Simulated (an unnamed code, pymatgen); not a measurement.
# Simulating diffraction from K3Al

Wanted: positions, intensities and indices of the lines of K3Al. A made-up structure: cell and coordinates come from a PBE relaxation of a made-up starting structure.

Library: pymatgen 2026.9.24; kinematic powder X-ray diffraction, neutral independent atoms without anomalous dispersion, Lorentz-polarisation factor of an unpolarised beam without monochromator. For the neutron runs: kinematic powder neutron diffraction, constant wavelength, bound coherent scattering lengths of natural elements, Lorentz factor 1/(sin² θ cos θ), nuclear scattering alone.

## Run 1: Cu Kα1 X-rays, λ = 1.54056 Å

Contents of sample.cif:

```cif
data_sample
_cell_length_a 5.76010
_cell_length_b 5.76010
_cell_length_c 5.76010
_cell_angle_alpha 90.0000
_cell_angle_beta 90.0000
_cell_angle_gamma 90.0000
_space_group_name_H-M_alt 'Pm-3m'
_space_group_IT_number 221
loop_
_space_group_symop_operation_xyz
  'x,y,z'
  '-x,-y,-z'
  '-y,x,z'
  'y,-x,-z'
  '-x,-y,z'
  'x,y,-z'
  'y,-x,z'
  '-y,x,-z'
  'x,-y,-z'
  '-x,y,z'
  '-y,-x,-z'
  'y,x,z'
  '-x,y,-z'
  'x,-y,z'
  'y,x,-z'
  '-y,-x,z'
  'z,x,y'
  '-z,-x,-y'
  'z,-y,x'
  '-z,y,-x'
  'z,-x,-y'
  '-z,x,y'
  'z,y,-x'
  '-z,-y,x'
  '-z,x,-y'
  'z,-x,y'
  '-z,-y,-x'
  'z,y,x'
  '-z,-x,y'
  'z,x,-y'
  '-z,y,x'
  'z,-y,-x'
  'y,z,x'
  '-y,-z,-x'
  'x,z,-y'
  '-x,-z,y'
  '-y,z,-x'
  'y,-z,x'
  '-x,z,y'
  'x,-z,-y'
  '-y,-z,x'
  'y,z,-x'
  '-x,-z,-y'
  'x,z,y'
  'y,-z,-x'
  '-y,z,x'
  'x,-z,y'
  '-x,z,-y'
loop_
_atom_site_label
_atom_site_type_symbol
_atom_site_fract_x
_atom_site_fract_y
_atom_site_fract_z
_atom_site_occupancy
  K1 K 0.500000 0.500000 0.000000 1
  Al1 Al 0.000000 0.000000 0.000000 1
```

File run.py:

```python
from pymatgen.analysis.diffraction.xrd import XRDCalculator
from pymatgen.core import Structure

s = Structure.from_file("sample.cif")
print(s.composition.formula, "|", len(s), "sites | density %.3f g/cm^3" % s.density)
calc = XRDCalculator(wavelength="CuKa1", debye_waller_factors={"K": 0.89, "Al": 1.14})
pat = calc.get_pattern(s, two_theta_range=(10, 105))
rows = sorted(zip(pat.y, pat.x, pat.d_hkls, pat.hkls), key=lambda r: -r[0])[:25]
print("the strongest lines\n     I   2theta       d  hkl")
for i, tt, d, hkls in rows:
    print("%6.1f %8.3f %7.4f  " % (i, tt, d) + " ".join("(" + " ".join(map(str, h["hkl"])) + ")x%d" % h["multiplicity"] for h in hkls))
```

```console
$ python run.py
```

```text
K3 Al1 | 4 sites | density 1.254 g/cm^3
the strongest lines
     I   2theta       d  hkl
 100.0   26.785  3.3256  (1 1 1)x8
  49.1   31.026  2.8801  (2 0 0)x6
  34.0   52.658  1.7367  (3 1 1)x24
  30.9   44.449  2.0365  (2 2 0)x12
  11.2   71.310  1.3215  (3 3 1)x24
  10.1   73.460  1.2880  (4 2 0)x24
   9.6   55.193  1.6628  (2 2 2)x8
   7.9  104.584  0.9736  (5 3 1)x48
   7.5   88.033  1.1085  (5 1 1)x24 (3 3 3)x8
   7.0   81.858  1.1758  (4 2 2)x24
   4.0   64.675  1.4400  (4 0 0)x6
   2.4   15.370  5.7601  (1 0 0)x6
   2.2   21.803  4.0730  (1 1 0)x12
   2.2   98.309  1.0183  (4 4 0)x12
   1.2   34.798  2.5760  (2 1 0)x24
   0.8   38.242  2.3516  (2 1 1)x24
   0.5   47.304  1.9200  (2 2 1)x24 (3 0 0)x6
   0.3   50.033  1.8215  (3 1 0)x24
   0.3   60.048  1.5395  (3 2 1)x48
   0.2   66.922  1.3970  (4 1 0)x24 (3 2 2)x24
   0.2   57.653  1.5976  (3 2 0)x24
   0.1   69.132  1.3577  (4 1 1)x24 (3 3 0)x12
   0.1   85.981  1.1296  (5 1 0)x24 (4 3 1)x48
   0.1   75.586  1.2570  (4 2 1)x48
   0.1   92.132  1.0696  (5 2 0)x24 (4 3 2)x48
```

Time and hardware: 0.79 s on 4 threads of AMD EPYC 9B45 (Zen 5) (shared host), peak memory 0.19 GiB.

25 lines are printed; the strongest is 111 at 26.79° (d = 3.326 Å).

## Run 2: neutrons of λ = 1.909 Å

Contents of run.py:

```python
from pymatgen.analysis.diffraction.neutron import NDCalculator
from pymatgen.io.cif import CifParser

s = CifParser("sample.cif", occupancy_tolerance=1.01).parse_structures(primitive=False)[0]
print(s.composition.formula, "|", len(s), "sites | density %.3f g/cm^3" % s.density)
calc = NDCalculator(wavelength=1.909, debye_waller_factors={"K": 1.46, "Al": 1.92})
pat = calc.get_pattern(s, two_theta_range=(5, 110))
print("2theta      d       I   hkl x multiplicity")
for tt, d, i, hkls in zip(pat.x, pat.d_hkls, pat.y, pat.hkls):
    if i >= 0.5:
        print("%7.3f %7.4f %7.2f  " % (tt, d, i) + " ".join("(" + " ".join(map(str, h["hkl"])) + ")x%d" % h["multiplicity"] for h in hkls))
```

```console
$ python run.py
```

```text
K3 Al1 | 4 sites | density 1.254 g/cm^3
2theta      d       I   hkl x multiplicity
 33.359  3.3256  100.00  (1 1 1)x8
 38.710  2.8801   55.78  (2 0 0)x6
 55.899  2.0365   54.20  (2 2 0)x12
 66.678  1.7367   77.66  (3 1 1)x24
 70.064  1.6628   23.65  (2 2 2)x8
 83.033  1.4400   13.24  (4 0 0)x6
 92.491  1.3215   44.97  (3 3 1)x24
 95.646  1.2880   42.98  (4 2 0)x24
108.545  1.1758   37.48  (4 2 2)x24
```

Run time: 0.79 s on 4 threads of AMD EPYC 9B45 (Zen 5), on a shared host, peak memory 0.19 GiB.

9 lines are printed; the strongest is 111 at 33.36° (d = 3.326 Å).

## Run 3

Contents of run.py:

```python
from pymatgen.analysis.diffraction.xrd import XRDCalculator
from pymatgen.core import Structure

s = Structure.from_file("sample.cif")
print(s.composition.formula, "|", len(s), "sites | density %.3f g/cm^3" % s.density)
calc = XRDCalculator(wavelength="CuKa", symprec=0.8, debye_waller_factors={"K": 0.29, "Al": 0.34})
pat = calc.get_pattern(s, two_theta_range=(5, 90))
print("2theta      d       I   hkl x multiplicity")
for tt, d, i, hkls in zip(pat.x, pat.d_hkls, pat.y, pat.hkls):
    if i >= 0.1:
        print("%7.3f %7.4f %7.2f  " % (tt, d, i) + " ".join("(" + " ".join(map(str, h["hkl"])) + ")x%d" % h["multiplicity"] for h in hkls))
```

```console
$ python run.py
```

```text
K3 Al1 | 4 sites | density 1.254 g/cm^3
2theta      d       I   hkl x multiplicity
 15.383  5.7601    2.38  (1 0 0)x6
 21.821  4.0730    2.19  (1 1 0)x12
 26.808  3.3256  100.00  (1 1 1)x8
 31.052  2.8801   49.52  (2 0 0)x6
 34.828  2.5760    1.17  (2 1 0)x24
 38.275  2.3516    0.84  (2 1 1)x24
 44.488  2.0365   32.39  (2 2 0)x12
 47.346  1.9200    0.46  (3 0 0)x6 (2 2 1)x24
 50.078  1.8215    0.29  (3 1 0)x24
 52.705  1.7367   36.75  (3 1 1)x24
 55.243  1.6628   10.44  (2 2 2)x8
 57.705  1.5976    0.16  (3 2 0)x24
 60.103  1.5395    0.27  (3 2 1)x48
 64.736  1.4400    4.55  (4 0 0)x6
 66.985  1.3970    0.17  (4 1 0)x24 (3 2 2)x24
 69.198  1.3577    0.11  (4 1 1)x24 (3 3 0)x12
 71.378  1.3215   13.11  (3 3 1)x24
 73.531  1.2880   11.90  (4 2 0)x24
 75.660  1.2570    0.10  (4 2 1)x48
 81.941  1.1758    8.55  (4 2 2)x24
 86.070  1.1296    0.10  (5 1 0)x24 (4 3 1)x48
 88.125  1.1085    9.43  (5 1 1)x24 (3 3 3)x8
```

Time and hardware: 0.81 s on 4 threads of AMD EPYC 9B45 (Zen 5), on a shared host, peak memory 0.19 GiB.

The tolerance is unsoundly loose, but the program finds the same group here.

**Reading.** The cell of run 1 is cubic, Pm-3m. In the true structure no condition holds for general hkl: the lattice is primitive. The space group sets no further condition on zones or rows. Absences alone leave P23, Pm-3, P432, P-43m and Pm-3m; intensities must choose among them.

[Logs are printed without paths, hosts, clocks, repeated set-up lines and the standing remarks that a program may print on its own settings, such as how far it seeks lower states.]

[A formula made up here can match a known compound.]
